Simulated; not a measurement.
## What other settings do to the phonons of LaN (model cell, started as zinc blende)

Aim: a phonon run on LaN (model cell, started as zinc blende) at the usual settings, then tests of other inputs against it.

Program: an electronic-structure code. Level of theory: DFT LDA, scalar-relativistic, plane waves, PAW. Results are calculated unless marked as measured.

The structure was built from a prototype and need not be the compound's stable phase.

### Step 1. Set-up

The structure is cubic, space group F-43m (No. 216). Conventional cell: a = 5.505 Å, b = 5.505 Å, c = 5.505 Å, α = 90.00°, β = 90.00°, γ = 90.00°. La has 4 N at 2.38 Å nearest. N has 4 La at 2.38 Å nearest. Farther neighbours and most contacts between anions are not listed.

### Step 2. The dispersion

The cell comes from relaxations at this level that are not shown. Stability and thermal properties need the whole zone. Linear response on a 4×4×4 q mesh gives force constants as far as a supercell of that size would.

The input, input.yaml:

```yaml
crystal:
  lattice:
    - [0.0, 2.7526580406, 2.7526580406]
    - [2.7526580406, 0.0, 2.7526580406]
    - [2.7526580406, 2.7526580406, 0.0]
  atoms:
    - { symbol: La, position: [0.0, 0.0, 0.0] }
    - { symbol: "N", position: [0.25, 0.25, 0.25] }
kpoints:
  mp_grid: { grid: [8, 8, 8] }
hamiltonian:
  xc: lda
scf:
  occupations: { method: fixed }
output:
  eigenvalues: true
phonons:
  method: dfpt
  dielectric: true
  rigid_motions: translations
  raman: true
  qmesh: [4, 4, 4]
  temperatures: { t_max: 1000, t_step: 50 }
  qpath:
    path:
      - [[0.0, 0.0, 0.0], [-0.5, -0.5, 0.0], [-0.375, -0.375, 0.25]]
      - [[-0.375, 0.0, 0.375], [0.0, 0.0, 0.0], [0.0, 0.0, 0.5], [-0.5, -0.25, 0.25], [-0.5, -0.5, 0.0]]
    npoints: 10
```

On the command line:

```
> dft run input.yaml --threads 4 --pin off --max-ram 7168MiB --backend cpu --events-out ev --progress --plain --runs-dir out
```

Numbers of over 12 decimals in the logs are rounded to 6 here.

Output:

```text
Warning: phonons: the dynamical matrix that this run interpolates holds no multipole term above the dipole-dipole one, and a site of this crystal is no centre of inversion, so its interpolated transverse optical and acoustic branches and sound speeds can stay off near Gamma, and the density of states and the thermodynamics with them. What a run solves at a wave vector of phonons.qpoints, Gamma apart, where the deck admits one, is free of this, and under fd what a larger phonons.supercell samples
Engine: dft, aarch64-unknown-linux-gnu
Pseudopotentials: kind: paw
Pseudopotential: La, paw, valence charge 11, recommended cutoff 420 eV (normal), La.paw
Pseudopotential: N, paw, valence charge 5, recommended cutoff 420 eV (normal), N.paw
Functional definition: SPW92
  exchange = slater_x
  correlation = pw_c
Crystal: 2 atoms, lattice volume = 41.714 Å³
Basis set: ecut = 420 eV, 869 PW (Γ), exchange–correlation on 54×54×54 points (8 copies of the dense FFT grid, shifted against one another)
Bands: 12, of which v1, the nominal top of the filled ones, is band 8 counted from 1 (7 counted from 0)
Symmetry: 24 space group operations
k-points: 95 of 512 (irreducible under 4 space group operations, time reversal used)
Non-local potential: La, projectors of the file, l = 0: 3, l = 1: 2, l = 2: 2, l = 3: 3
Non-local potential: N, projectors of the file, l = 0: 2, l = 1: 2, l = 2: 1
PAW form: soft (Blöchl's): semilocal exchange-correlation on the pseudo side does not see the compensation charge
PAW frozen core: La, regenerated for the run's functional, and the local potential with it (the file was generated under x = pbe(κ = 0.804, μ = 0.219515), c = pbe(β = 0.066725))
PAW frozen core: N, regenerated for the run's functional, and the local potential with it (the file was generated under x = pbe(κ = 0.804, μ = 0.219515), c = pbe(β = 0.066725))
PAW one-centre angular grid: La, 590 points (default); XC on 64 Gauss nodes
PAW one-centre angular grid: N, 110 points (default); XC on 64 Gauss nodes
Initial density: superposition of atomic densities (neutral atoms: chi_scale 0, normalization atom), corrected by the library's trained network
Initial wavefunctions: pseudopotential atomic-orbital guess
Functional: x = slater, c = lda
SCF iter   1: F=—  HF=-6452.586287 eV  |F-HF|=—  |Δ(HF+E_count)|=         —  Δρ=7.59e-3  dr2=2.75e-2  ethr=1.77e-3  ⟨swp⟩=3.0  Hψ=5130  notcnv=0  defer=150
preconditioner: auto → none  [insulator: Δε(μ)=0.913 eV  Ē_g=11.677 eV  n_scr=14 (ndim 8)  ℏωp=21.5 eV  f_vac=0.000  ε∞_Penn≈4.4]
SCF iter   2: F=—  HF=-6452.588143 eV  |F-HF|=—  |Δ(HF+E_count)|=   1.86e-3  Δρ=8.75e-3  dr2=3.78e-2  ethr=1.72e-4  ⟨swp⟩=2.6  Hψ=2549  notcnv=0  defer=172
SCF iter   3: F=—  HF=-6452.580583 eV  |F-HF|=—  |Δ(HF+E_count)|=   7.56e-3  Δρ=1.57e-3  dr2=6.09e-4  ethr=1.72e-4  ⟨swp⟩=2.3  Hψ=1767  notcnv=0  defer=164
SCF iter   4: F=—  HF=-6452.580513 eV  |F-HF|=—  |Δ(HF+E_count)|=   6.93e-5  Δρ=1.69e-4  dr2=5.86e-6  ethr=3.81e-6  ⟨swp⟩=2.0  Hψ=2102  notcnv=0  defer=182
SCF iter   5: F=—  HF=-6452.580514 eV  |F-HF|=—  |Δ(HF+E_count)|=   3.64e-7  Δρ=3.73e-5  dr2=2.30e-7  ethr=3.66e-8  ⟨swp⟩=2.5  Hψ=1780  notcnv=0  defer=147
SCF iter   6: F=—  HF=-6452.580514 eV  |F-HF|=—  |Δ(HF+E_count)|=   2.49e-8  Δρ=4.05e-6  dr2=6.57e-9  ethr=1.43e-9  ⟨swp⟩=2.8  Hψ=1782  notcnv=0  defer=2
SCF iter   7: F=-6452.580514 eV  HF=-6452.580514 eV  |F-HF|=1.27e-11  |Δ(HF+E_count)|=  4.18e-11  Δρ=3.80e-7  dr2=3.97e-11  ethr=1.00e-12  ⟨swp⟩=6.4  Hψ=7752  notcnv=0
SCF 1 converged in 7 iterations: F = -6452.580514 eV  dr2 = 3.97e-11
  greatest PAW one-centre occupation: 0.974 electrons in one spin orbital (limit 2), on the La atom at site 0 (counted from 0), in its partial waves of l = 0
DFPT response loops at Γ: preconditioner auto → none (the input reference at scf.mixing.eps_inf says where Resta's filter doesn't serve); β = 0.50; Broyden in place of MSR1
── the response to a field inside a basis, on 10×10×10 k-points: an SCF that follows is theirs, and a resumed run solves both again ──
Bands: 9, of which v1, the nominal top of the filled ones, is band 8 counted from 1 (7 counted from 0)
k-points: 110 of 1000 (irreducible under 6 space group operations, time reversal used)
Initial density: handed on by an earlier stage of this run
Initial wavefunctions: pseudopotential atomic-orbital guess (no wavefunctions were taken with the density)
Eigensolver: Dense (110 Hₖ)
SCF iter   1: F=—  HF=-6452.582432 eV  |F-HF|=—  |Δ(HF+E_count)|=         —  Δρ=3.21e-4  dr2=7.53e-6  ethr=1.00e-1
preconditioner: auto → none  [insulator: Δε(μ)=1.153 eV  Ē_g=10.710 eV  n_scr=14 (ndim 8)  ℏωp=21.5 eV  f_vac=0.000  ε∞_Penn≈5.0]
SCF iter   2: F=—  HF=-6452.582433 eV  |F-HF|=—  |Δ(HF+E_count)|=   9.95e-7  Δρ=1.72e-4  dr2=6.89e-6  ethr=4.70e-8
SCF iter   3: F=—  HF=-6452.582433 eV  |F-HF|=—  |Δ(HF+E_count)|=   6.05e-8  Δρ=1.22e-4  dr2=3.92e-6  ethr=4.30e-8
SCF iter   4: F=—  HF=-6452.582432 eV  |F-HF|=—  |Δ(HF+E_count)|=   5.91e-7  Δρ=9.48e-6  dr2=1.28e-8  ethr=2.45e-8
SCF iter   5: F=—  HF=-6452.582432 eV  |F-HF|=—  |Δ(HF+E_count)|=  2.19e-10  Δρ=1.65e-6  dr2=3.98e-10  ethr=8.03e-11
SCF iter   6: F=-6452.582432 eV  HF=-6452.582432 eV  |F-HF|=9.09e-13  |Δ(HF+E_count)|=  1.09e-11  Δρ=1.21e-7  dr2=2.94e-12  ethr=2.49e-12
SCF 1 converged in 6 iterations: F = -6452.582432 eV  dr2 = 2.94e-12
DFPT response loops at Γ: mixed as the last ones told, above
DFPT response loops at Γ: mixed as the last ones told, above
NSCF: frozen V_eff on 29 k-points
NSCF: frozen V_eff on 576 k-points
DFPT response loops at q = (0, 0, 0.25) (fractional): preconditioner auto → Resta (q_TF=auto, 2.326 Å⁻¹)  ε∞=7.7 (no band partly filled); β = 1.00, the filter's whole step (`scf.mixing.beta` (0.50) is not read by the response loops at its default; to damp them type it under 1.00, their step now; it binds the ground state too); Broyden in place of MSR1
NSCF: frozen V_eff on 300 k-points
DFPT response loops at q = (0, 0, -0.5) (fractional): mixed as the last ones told, above
NSCF: frozen V_eff on 328 k-points
DFPT response loops at q = (0, 0.25, 0.25) (fractional): preconditioner auto → none (the input reference at scf.mixing.eps_inf says where Resta's filter doesn't serve); β = 0.50; Broyden in place of MSR1
NSCF: frozen V_eff on 1024 k-points
DFPT response loops at q = (0, 0.25, -0.5) (fractional): preconditioner auto → Resta (q_TF=auto, 2.326 Å⁻¹)  ε∞=7.7 (no band partly filled); β = 1.00, the filter's whole step (`scf.mixing.beta` (0.50) is not read by the response loops at its default; to damp them type it under 1.00, their step now; it binds the ground state too); Broyden in place of MSR1
NSCF: frozen V_eff on 576 k-points
DFPT response loops at q = (0, 0.25, -0.25) (fractional): mixed as the last ones told, above
NSCF: frozen V_eff on 190 k-points
DFPT response loops at q = (0, -0.5, -0.5) (fractional): mixed as the last ones told, above
NSCF: frozen V_eff on 328 k-points
DFPT response loops at q = (0.25, -0.5, -0.25) (fractional): mixed as the last ones told, above
SCF converged after 7 iterations
Free energy (F): -6452.580514 eV
Harris-Foulkes:  -6452.580514 eV  (|F-HF|=1.27e-11)
Internal energy: -6452.580514 eV  (E = F + TS)
E sigma→0 (E₀):  -6452.580514 eV
Fermi energy:    9.603067 eV
--- Per-component energies (eV) ---
  E_band       = -24.687850
  E_kinetic    = 324.062953
  E_local      = -560.839239  (includes V_loc(G=0)·N_el)
  E_nonlocal   = 147.058749
  E_hartree    = 188.393879
  E_xc         = -198.898003
  E_vxc        = -224.795817  (∫ρ·V_xc dr)
  E_paw        = -5361.972809  (= ΣΔE_a)
  E_vpaw       = -86.962273  (= ΣTr[D̂ρ^β])
  E_aug_tail   = 0.000086  (compensation charges beyond the density's cutoff)
  E_ewald      = -990.788890
  E_core_change = 0.402760  (= ΣΔE_core)
  E_smearing   = -0.000000  (= −TS)
  E_closure    = 0.000000  (closes the sum)
  Σ components = -6452.580514   (vs F -6452.580514, Δ=0.00e0)
--- Band table (eV; the first three rows and the last of 95) ---
  k-point 0: bands = [... 4 lower, -1.8766, 7.4360, 7.4360, 7.4360, 10.6218, 13.4334, 13.4334, 13.4334]
  k-point 1: bands = [... 4 lower, -1.5092, 7.4150, 7.5494, 7.5494, 11.1281, 13.3689, 13.3689, 13.3869]
  k-point 2: bands = [... 4 lower, -0.9734, 7.7209, 7.7980, 7.7980, 11.9007, 13.2674, 13.2674, 13.3628]
  k-point 94: bands = [... 4 lower, 0.1097, 8.1728, 8.2686, 9.2741, 11.9463, 12.8991, 13.5063, 13.6002]
--- Phonons (Γ-DFPT): 2 representative perturbations + reference, on 95 of 512 k-points (Σ response iterations 6) ---
  k mesh reduced under 4 symmetry operations, with k and −k counted as one. Each operation leaves every solved perturbation unchanged. A smaller set is not considered because the run solves the response to a homogeneous field
  ASR residual: 4.073e-4 → 0.000e0 eV/Å²; symmetrization residual: 1.471e-7 eV/Å²
  ASR residual per site (eV/Å²): 1.32e-4 4.07e-4
  Γ frequencies (cm⁻¹): 0.00 0.00 0.00 357.46 357.46 357.46
  ε∞ (high-frequency dielectric tensor):
        8.630459     0.000000    -0.000000
        0.000000     8.630459    -0.000000
       -0.000000    -0.000000     8.630459
  ε⁰ (static dielectric tensor: ions relaxed, cell fixed):
       18.592274    -0.000000     0.000000
       -0.000000    18.592274     0.000000
        0.000000     0.000000    18.592274
  ε⁰ − ε∞ (ionic part):
        9.961815    -0.000000     0.000000
       -0.000000     9.961815     0.000000
        0.000000     0.000000     9.961815
  softest optical mode at Γ: 357.46 cm⁻¹; the repairs (sum rule, projections) moved no ω² at Γ by more than (2.82 cm⁻¹)²
  Born effective charges Z* (e; rows j = field, columns β = displacement):
    site 0:
         3.70543   -0.00000    0.00000
         0.00000    3.70543    0.00000
         0.00000    0.00000    3.70543
    site 1:
        -3.70543    0.00000   -0.00000
        -0.00000   -3.70543   -0.00000
        -0.00000   -0.00000   -3.70543
  Z* charge neutrality: 2.947e-4 e pre-enforcement
  solved inside a basis spanned on kpoints, on 10×10×10 k-points: ε∞ is read to err by 2.5e-2, Z* by 1.2e-2 e (field_mesh: kpoints solves on kpoints); Z* is corrected for what the basis lacks
  Raman tensors (in the event stream and the table raman_tensors.tsv): an entry may err by 1.7e-2 Å², one of the second-order susceptibility by 3.3e-1 pm/V (basis, points and sum rule); their sum over the sites missed zero by 1.751e-4 Å² ahead of its enforcement
  optical modes at Γ without the LO–TO term, one row a degenerate level:
      ω (cm⁻¹)  modes    IR ((D/Å)²/amu)  static Raman (Å⁴/amu)  depolarisation
        357.46      3            74.6861              1679.6841           0.750
  optical modes at Γ + LO–TO along q̂ = [1.0000, 0.0000, 0.0000]:
      ω (cm⁻¹)  modes    IR ((D/Å)²/amu)  static Raman (Å⁴/amu)  depolarisation
        357.46      2            49.7907              1119.7894           0.750
        524.66      1            24.8954              1131.7539           0.750
  optical modes at Γ + LO–TO along q̂ = [0.0000, 1.0000, 0.0000]:
      ω (cm⁻¹)  modes    IR ((D/Å)²/amu)  static Raman (Å⁴/amu)  depolarisation
        357.46      2            49.7907              1119.7894           0.750
        524.66      1            24.8954              1131.7539           0.750
  optical modes at Γ + LO–TO along q̂ = [0.0000, 0.0000, 1.0000]:
      ω (cm⁻¹)  modes    IR ((D/Å)²/amu)  static Raman (Å⁴/amu)  depolarisation
        357.46      2            49.7907              1119.7894           0.750
        524.66      1            24.8954              1131.7539           0.750
--- Phonons (arbitrary-q DFPT): 8 irreducible q on the 4×4×4 mesh ---
  q = [0.0000, 0.0000, 0.0000] (star 1, of the zone-centre solve; hermiticity 4.92e-8, symmetrization 1.96e-14): -0.00 -0.00 -0.00 357.46 357.46 357.46
  q = [0.0000, 0.0000, 0.2500] (star 8, 2 solved perturbations on 288 of 512 k-point pairs; hermiticity 2.82e-8, symmetrization 6.36e-14): 39.46 39.46 121.32 348.73 348.73 520.29
  q = [0.0000, 0.0000, -0.5000] (star 4, 2 solved perturbations on 150 of 512 k-point pairs; hermiticity 2.66e-8, symmetrization 3.79e-14): 58.48 58.48 189.95 336.70 336.70 506.02
  q = [0.0000, 0.2500, 0.2500] (star 6, 4 solved perturbations in 528 linear systems a pass and spin channel, the states on 164 of 512 k-point pairs; hermiticity 2.53e-8, symmetrization 2.07e-14): 66.63 66.63 121.75 334.33 334.33 529.07
  q = [0.0000, 0.2500, -0.5000] (star 24, 4 solved perturbations in 1600 linear systems a pass and spin channel, the states on 512 of 512 k-point pairs; hermiticity 2.65e-8, symmetrization 1.63e-14): 85.53 121.34 172.67 319.81 344.93 512.00
  q = [0.0000, 0.2500, -0.2500] (star 12, 4 solved perturbations in 904 linear systems a pass and spin channel, the states on 288 of 512 k-point pairs; hermiticity 3.01e-8, symmetrization 2.62e-14): 63.90 120.81 156.06 337.73 355.46 508.55
  q = [0.0000, -0.5000, -0.5000] (star 3, 4 solved perturbations in 308 linear systems a pass and spin channel, the states on 95 of 512 k-point pairs; hermiticity 3.39e-9, symmetrization 2.48e-14): 107.88 107.88 183.60 298.05 298.05 528.75
  q = [0.2500, -0.5000, -0.2500] (star 6, 4 solved perturbations in 502 linear systems a pass and spin channel, the states on 164 of 512 k-point pairs; hermiticity 3.60e-8, symmetrization 2.83e-14): 131.19 134.54 166.95 308.11 363.20 502.81
  sum rule: each row above includes the acoustic sum rule's correction from the zone centre's row sums; it moved no ω² by more than (2.81 cm⁻¹)²
  mesh force constants: q→R imaginary residual 1.03e-18; ASR residual 4.073e-4 → 0.000e0 eV/Å²; symmetrization residual 2.665e-15 eV/Å²
  interpolated dispersion: 63 rows × 6 modes
  density of states and harmonic sums: on the 20×20×20 q-mesh, interpolated from the force constants of a 4×4×4 supercell (with the dipole–dipole term)
  largest difference from the sums on the solved wave vectors: F 1.09e-2 eV, S 1.49e-5 and C_V 3.97e-6 eV/K
  zero-point energy: 0.094404 eV/cell   skipped modes (ω ≤ 0): 3   left out of the sums: 6.25e-5 of the cell's modes: C_V's classical limit lies that fraction below 3 k_B per atom; for a crystal, a wire or a layer, F and S can be off by more, and a phonons.interpolated_qmesh denser along its periods is the remedy for the sampling
```

It took 4.7 min on 4 threads of Arm Neoverse V2, shared host; peak memory 1.2 GiB; 8.5 min of CPU time.

Reading the cycles: dr2 is the Hartree energy of the density residual (eV), the measure of convergence; HF is the Harris–Foulkes estimate of the energy, which meets the free energy F at convergence.

Numbers from this step:

| Property | Result |
| --- | --- |
| gap on the k-mesh | 1.019 eV |
| volume per atom | 20.86 Å³ |
| sum-rule residual before enforcement | 4.07e-4 eV/Å² |
| miss of the charge sum rule | 2.95e-4 e |
| estimated error of the dielectric tensor | 0.02469 |
| estimated error of the Born charges | 0.01188 e |
| lowest frequency on the path | 0 cm⁻¹ |
| point group | -43m |
| highest frequency on the path or at a solved wavevector | 530.6 cm⁻¹ |
| mean frequency | 253.8 cm⁻¹ |
| Debye temperature (second moment) | 554 K |
| logarithmic mean frequency | 198.6 cm⁻¹ |
| highest optical mode at the zone centre (no LO-TO term) | 357.5 cm⁻¹ |
| lowest optical zone-centre mode | 357.5 cm⁻¹ |
| mean high-frequency dielectric constant | 8.630 |
| largest Born charge (third of the trace) | 3.705 e |

Frequencies (cm⁻¹) solved at each irreducible wavevector; negative means imaginary. Frequencies by wavevector, by row:

| q in reciprocal lattice units | star | mode 1 | mode 2 | mode 3 | mode 4 | mode 5 | mode 6 |
| --- | --- | --- | --- | --- | --- | --- | --- |
| 0 0 0 | 1 | 0 | 0 | 0 | 357.5 | 357.5 | 357.5 |
| 0 0 0.25 | 8 | 39.5 | 39.5 | 121.3 | 348.7 | 348.7 | 520.3 |
| 0 0 -0.5 | 4 | 58.5 | 58.5 | 189.9 | 336.7 | 336.7 | 506 |
| 0 0.25 0.25 | 6 | 66.6 | 66.6 | 121.8 | 334.3 | 334.3 | 529.1 |
| 0 0.25 -0.5 | 24 | 85.5 | 121.3 | 172.7 | 319.8 | 344.9 | 512 |
| 0 0.25 -0.25 | 12 | 63.9 | 120.8 | 156.1 | 337.7 | 355.5 | 508.6 |
| 0 -0.5 -0.5 | 3 | 107.9 | 107.9 | 183.6 | 298.1 | 298.1 | 528.8 |
| 0.25 -0.5 -0.25 | 6 | 131.2 | 134.5 | 166.9 | 308.1 | 363.2 | 502.8 |

Symmetry leaves 8 wavevectors to solve. The lowest mode among them, the acoustic zeros apart, lies at q = (0, 0, 0.25) and is real, 39.5 cm⁻¹.

(Continued in part 2 of 3.)

[Logs are printed without paths, hosts, clocks, repeated set-up lines and the standing remarks that a program may print on its own settings, such as how far it seeks lower states.]

[Hosts, paths, dates, database ids (printed as entryN), source tags and the programs' standing remarks are cut or masked in the printed files.]
